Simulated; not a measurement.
# The stack of 1T-ZrS2 under 1T-TiSeTe, shifted by two thirds of the diagonal between two gates, part 3 of 3

Aim: screening and gap of the neutral stack of 1T-ZrS2 under 1T-TiSeTe, shifted by two thirds of the diagonal between oppositely charged gates.

Plane-wave DFT, PBE-D3(BJ), built-in PAW.

So far. Step 7 (Gated layer, displacement field 3.62 V/nm): There is no gap.

### Step 8. Gated layer, displacement field -1.81 V/nm

Contents of input.yaml:

```yaml
crystal:
  lattice:
    - [3.6144691373, 0.0, 0.0]
    - [-1.8072345687, 3.1302220941, 0.0]
    - [0.0, 0.0, 49.6313816027]
  atoms:
    - { symbol: S, position: [0.6666666667, 0.3333333333, 0.4009559951] }
    - { symbol: Zr, position: [0.0, 0.0, 0.4306317142] }
    - { symbol: S, position: [0.3333333333, 0.6666666667, 0.4603802089] }
    - { symbol: Te, position: [0.3333333333, 0.6666666667, 0.5329396375] }
    - { symbol: Ti, position: [0.6666666667, 0.3333333333, 0.5702758225] }
    - { symbol: Se, position: [0.0, 0.0, 0.5990440049] }
  periodic: [true, true, false]
  symmetry: { detect: true }
kpoints:
  mp_grid: { grid: [24, 24, 1] }
  band_path:
    path: [[0, 0, 0], [0.5, 0, 0], [0.33333333, 0.33333333, 0], [0, 0, 0]]
    npoints: 16
hamiltonian:
  xc: pbe
  dispersion: d3bj
scf:
  occupations: { method: fermi_dirac, width: 0.02585 }
  convergence: { dr2_threshold: 1.0e-10 }
output:
  forces: true
  eigenvalues: true
  dos: { projected: true, e_range: [-3, 3], de: 0.01 }
  write_potential: true
  write_density: true
  volumetric_format: npy
  elf: true
external_charges:
  - { charge: 0, barrier: 10, axis: 3, height: 32.731, sigma: 0.25 }
  - { charge: 0.011314, axis: 3, height: 34.231, sigma: 0.42 }
  - { charge: 0, barrier: 10, axis: 3, height: 16.9, sigma: 0.25 }
  - { charge: -0.011314, axis: 3, height: 15.4, sigma: 0.42 }
```

The run is started by

```
> dft run input.yaml --threads 4 --pin off --max-ram 6144MiB --backend cpu --events-out ev --progress --plain --runs-dir out
```

Numbers of over 12 decimals in the logs are rounded to 6 here.

The program printed:

```text
[...]
Crystal: 6 atoms, lattice volume = 561.534 Å³
Basis set: ecut = 420 eV, 10821 PW (Γ), exchange–correlation on 50×50×720 points (8 copies of the dense FFT grid, shifted against one another)
Bands: 41, of which v1, the nominal top of the filled ones, is band 34 counted from 1 (33 counted from 0)
Symmetry: 6 space group operations
[...]
k-points: 61 of 576 (time reversal used)
[...]
--- Band table (eV; the first three rows and the last of 61) ---
  k-point 0: bands = [... 30 lower, -6.1109, -6.1109, -4.7889, -4.7889, -4.4147, -4.4147, -4.3889, -4.1489, ... 3 higher]
  k-point 1: bands = [... 30 lower, -6.2486, -6.1706, -4.9041, -4.8659, -4.4982, -4.3861, -4.3435, -4.0847, ... 3 higher]
  k-point 2: bands = [... 30 lower, -6.3203, -6.3103, -5.2745, -5.0345, -4.5915, -4.3532, -4.1605, -3.9557, ... 3 higher]
  k-point 60: bands = [... 30 lower, -7.9881, -7.7855, -7.5235, -7.0879, -4.1264, -3.9838, -3.9811, -3.5852, ... 3 higher]
[key lines of the parts left out:]
SCF converged after 15 iterations
Free energy (F): -20946.009797 eV
Fermi energy:    -5.153045 eV
```

The job ended after 94 s (4 threads of Arm Neoverse V1, shared host; peak memory 1.8 GiB).

There is no gap.

### Step 9. The series together

This step: plane-wave DFT, PBE-D3(BJ), built-in PAW; response to a displacement field between two gates.

The potential behind each gate is read from every run and counted from the uncharged case.

Numbers from this step:

- electrostatic distance between the gates: 7.207 Å
- geometric distance between the gates: 18.83 Å

Electron's potential behind the upper gate less behind the lower, less the value without field. Step of the electron's potential energy between the gates against displacement field D/eps0:

```tsv
displacement field D/eps0 (V/nm)	step of the electron's potential energy between the gates (eV)
-1.81	-1.31
0.00	0
0.90	0.652
1.81	1.30
2.71	1.95
3.62	2.60
```

By hand: 3.62 V/nm over the 18.83 Å between the sheets would give 6.82 V in vacuum; the run has 2.60 V, as over 7.18 Å.

### Step 10. Varying the input

This step: plane-wave DFT, PBE-D3(BJ), built-in PAW, but for the change named below.

A run with a changed input: it repeats the earlier run at 0.905 V/nm with basis.ecutrho_ratio to 8, crystal.symmetry from detect: true to detect: false and hamiltonian.hubbard to sites: [species: Ti, l: d, u_eff: 4.0], double_counting: fll.

Changes to input.yaml since step 8:

```diff
@@ -13,3 +13,3 @@
   periodic: [true, true, false]
-  symmetry: { detect: true }
+  symmetry: { detect: false }
 kpoints:
@@ -22,2 +22,3 @@
   dispersion: d3bj
+  hubbard: { sites: [{ species: Ti, l: d, u_eff: 4.0 }], double_counting: fll }
 scf:
@@ -28,3 +29,2 @@
   eigenvalues: true
-  dos: { projected: true, e_range: [-3, 3], de: 0.01 }
   write_potential: true
@@ -32,7 +32,8 @@
   volumetric_format: npy
-  elf: true
 external_charges:
   - { charge: 0, barrier: 10, axis: 3, height: 32.731, sigma: 0.25 }
-  - { charge: 0.011314, axis: 3, height: 34.231, sigma: 0.42 }
+  - { charge: -0.005657, axis: 3, height: 34.231, sigma: 0.42 }
   - { charge: 0, barrier: 10, axis: 3, height: 16.9, sigma: 0.25 }
-  - { charge: -0.011314, axis: 3, height: 15.4, sigma: 0.42 }
+  - { charge: 0.005657, axis: 3, height: 15.4, sigma: 0.42 }
+basis:
+  ecutrho_ratio: 8
```

The program printed:

```text
S: projections on atomic orbitals take those of the free atom [Ne] 3s2 3p4, of charge +0.00 (hamiltonian.pseudopotentials.projection_atoms); the dataset's partial waves leave at most 1.6e-7 of an orbital's norm unspanned inside its sphere
Zr: projections on atomic orbitals take those of the free atom [Ar 3d10] 4s2 4p6 4d2 5s2, of charge +0.00 (hamiltonian.pseudopotentials.projection_atoms); the dataset's partial waves leave at most 4.4e-6 of an orbital's norm unspanned inside its sphere
Te: projections on atomic orbitals take those of the free atom [Kr] 4d10 5s2 5p4, of charge +0.00 (hamiltonian.pseudopotentials.projection_atoms); the dataset's partial waves leave at most 7.8e-6 of an orbital's norm unspanned inside its sphere
Ti: projections on atomic orbitals take those of the free atom [Ne] 3s2 3p6 3d2 4s2, of charge +0.00 (hamiltonian.pseudopotentials.projection_atoms); the dataset's partial waves leave at most 4.1e-7 of an orbital's norm unspanned inside its sphere
Se: projections on atomic orbitals take those of the free atom [Ar] 3d10 4s2 4p4, of charge +0.00 (hamiltonian.pseudopotentials.projection_atoms); the dataset's partial waves leave at most 2.3e-6 of an orbital's norm unspanned inside its sphere
Engine: dft, aarch64-unknown-linux-gnu
Pseudopotentials: kind: paw
Pseudopotential: S, paw, valence charge 6, recommended cutoff 420 eV (normal), S.paw
Pseudopotential: Zr, paw, valence charge 12, recommended cutoff 420 eV (normal), Zr.paw
Pseudopotential: Te, paw, valence charge 16, recommended cutoff 420 eV (normal), Te.paw
Pseudopotential: Ti, paw, valence charge 12, recommended cutoff 420 eV (normal), Ti.paw
Pseudopotential: Se, paw, valence charge 16, recommended cutoff 420 eV (normal), Se.paw
Functional definition: PBE
  parameter kappa = 0.804
  parameter beta = 0.066725
  exchange = pbe_x(kappa = kappa, mu = beta*pi^2/3)
  correlation = pbe_c(beta = beta)
Error: memory limit exceeded: the `energy derivatives` phase needs 7.71 GiB against the run's memory maximum of 6.00 GiB; largest carriers: hubbard atomic tables 2.18 GiB, hubbard raw tables 2.18 GiB, wavefunctions 1.94 GiB, ion tables 0.37 GiB, unmodelled-tail allowance 0.36 GiB; this run sums exchange and correlation above basis.xc_grid: 1 (its plan line states the level, which a resume's fixed deck keeps): xc box  [...]
with nothing else changed it takes a maximum of at least 7.71 GiB, with nothing to spare, and 8.49 GiB leaves up to a tenth: --max-ram 8.49GiB where that set the maximum, else more of the term that did, and with no share typed, where 8.49 GiB is over 0.88 of the host's memory or its container's limit, a share of 0.88 or more that holds the maximum too (--max-ram-frac F), where one does; The budget is ten elevenths of [...]
```

Run time: 9.4 s. Hardware: 4 threads; peak memory 2.8 GiB.

The program refused the input before any cycle.

The program's message: “Error: memory limit exceeded: the `energy derivatives` phase needs 7.71 GiB against the run's memory maximum of 6.00 GiB; largest carriers: hubbard atomic tables 2.18 GiB, hubbard raw tables 2.18 GiB, …”

### Step 11. A changed input: scf.n_extra_bands = 4 and scf.occupations.width = 0.1

This step: plane-wave DFT, PBE-D3(BJ), built-in PAW.

Another changed input: it repeats the earlier run at 0.905 V/nm with scf.n_extra_bands to 4 and scf.occupations.width from 0.02585 to 0.1.

Changes to input.yaml since step 10:

```diff
@@ -13,3 +13,3 @@
   periodic: [true, true, false]
-  symmetry: { detect: false }
+  symmetry: { detect: true }
 kpoints:
@@ -22,6 +22,6 @@
   dispersion: d3bj
-  hubbard: { sites: [{ species: Ti, l: d, u_eff: 4.0 }], double_counting: fll }
 scf:
-  occupations: { method: fermi_dirac, width: 0.02585 }
+  occupations: { method: fermi_dirac, width: 0.1 }
   convergence: { dr2_threshold: 1.0e-10 }
+  n_extra_bands: 4
 output:
@@ -37,3 +37 @@
   - { charge: 0.005657, axis: 3, height: 15.4, sigma: 0.42 }
-basis:
-  ecutrho_ratio: 8
```

The program printed:

```text
[...]
Crystal: 6 atoms, lattice volume = 561.534 Å³
Basis set: ecut = 420 eV, 10821 PW (Γ), exchange–correlation on 50×50×720 points (8 copies of the dense FFT grid, shifted against one another)
Bands: 38, of which v1, the nominal top of the filled ones, is band 34 counted from 1 (33 counted from 0)
Symmetry: 6 space group operations
[...]
k-points: 61 of 576 (time reversal used)
[...]
SCF iter   1: F=—  HF=-20947.253126 eV  |F-HF|=—  |Δ(HF+E_count)|=         —  Δρ=2.14e-2  dr2=4.32e0  ethr=3.10e-3  ⟨swp⟩=10.6  Hψ=13269  notcnv=0
[...]
SCF iter  14: F=-20946.047024 eV  HF=-20946.047024 eV  |F-HF|=3.57e-10  |Δ(HF+E_count)|=   1.31e-9  Δρ=2.29e-8  dr2=2.77e-12  ethr=1.00e-12  ⟨swp⟩=9.6  Hψ=14860  notcnv=0
SCF 1 converged in 14 iterations: F = -20946.047024 eV  dr2 = 2.77e-12
[...]
SCF converged after 14 iterations
Free energy (F): -20946.047024 eV
[...]
Internal energy: -20945.996952 eV  (E = F + TS)
E sigma→0 (E₀):  -20946.021988 eV
Entropy (-TS):   -0.050071 eV (-8.345 meV/atom)
Fermi energy:    -5.202244 eV
[...]
--- Forces (eV/Å), atoms and charges each counted from 1 ---
  atom   1  S      0.00000000     0.00000000    -0.00085025
  atom   2  Zr    -0.00000000     0.00000000     0.01280175
  atom   3  S     -0.00000000     0.00000000     0.00709825
  atom   4  Te     0.00000000     0.00000000    -0.03469153
  atom   5  Ti    -0.00000000    -0.00000000     0.03389542
  atom   6  Se    -0.00000000    -0.00000000    -0.02616421
  external charge   1     0.00000000     0.00000000     0.02694543
  external charge   2     0.00000000     0.00000000    -0.00025617
  external charge   3     0.00000000     0.00000000    -0.01903433
  external charge   4     0.00000000     0.00000000     0.00025573
  max |Σ_I F_I| component, the external charges' with the atoms': 1.04e-7 eV/Å
--- Band table (eV; the first three rows and the last of 61) ---
  k-point 0: bands = [... 30 lower, -6.0866, -6.0866, -4.7887, -4.7887, -4.3798, -4.3798, -4.3722, -4.1487]
  k-point 1: bands = [... 30 lower, -6.2242, -6.1460, -4.9041, -4.8660, -4.4881, -4.3517, -4.3089, -4.0843]
  k-point 2: bands = [... 30 lower, -6.2970, -6.2952, -5.2755, -5.0352, -4.5846, -4.3199, -4.1266, -3.9550]
  k-point 60: bands = [... 30 lower, -7.9871, -7.7654, -7.4958, -7.0848, -4.1277, -3.9813, -3.9788, -3.5508]
```

Wall time 84 s (4 threads); peak memory 1.5 GiB.

Numbers from this step:

```yaml
energy_at_zero_smearing: -20946.0220 eV
potential_beyond_the_upper_barrier_and_gate_less_the_barrier_from_the_fermi_level: 5.280 eV
```

Electronic bands along the path, in eV, zero at the Fermi level:

```tsv
point	band 31	band 32	band 33	band 34	band 35	band 36	band 37	band 38
Γ	-0.88	-0.88	0.41	0.41	0.82	0.82	0.83	1.05
halfway	-1.74	-1.67	-1.00	-0.49	0.27	0.55	1.36	1.46
M	-2.33	-1.81	-1.69	-0.72	-0.05	0.14	1.28	1.58
halfway	-2.56	-2.30	-2.04	-1.74	0.61	0.89	1.35	1.44
K	-2.78	-2.56	-2.29	-1.88	1.07	1.22	1.22	1.65
halfway	-2.31	-1.67	-1.35	-0.98	0.57	1.11	1.21	1.44
Γ	-0.88	-0.88	0.41	0.41	0.82	0.82	0.83	1.05
```

```tsv
quantity	this run	earlier run	difference
potential beyond the upper barrier and gate, less the barrier, from the Fermi level (eV)	5.280	5.229	0.051
```

It moves by +0.0506 eV.

Of the bands kept, 3 cross the Fermi level on this path.

### Step 12. Results

```yaml
gap_with_uncharged_gates: none
electrostatic_distance_between_the_gates: 7.21 Å
geometric_distance_between_the_gates: 18.8 Å
gap_at_3p62_v_nm: none
```

The stack has no gap, with or without a field of 3.6 V/nm. The layers screen the field: the voltage is that of a vacuum gap 11.6 Å narrower than the real distance. The gates are charged sheets behind model barriers, not atoms. Gaps are the smaller of those on the path and on the mesh; band edges between these points would make them smaller still. The main runs have no spin polarisation; a magnetic state could lie lower and would change these results. Spin-orbit coupling is left out, which matters for the bands of elements this heavy.

[Logs are printed without paths, hosts, clocks, repeated set-up lines and the standing remarks that a program may print on its own settings, such as how far it seeks lower states.]

[Hosts, paths, dates, database ids (printed as entryN), source tags and the programs' standing remarks are cut or masked in the printed files.]

[Maps of the electrostatic potential energy from the program leave out the sawtooth potential of an applied field or a dipole correction, so their vacuum need not be flat; planar profiles and work functions include it.]
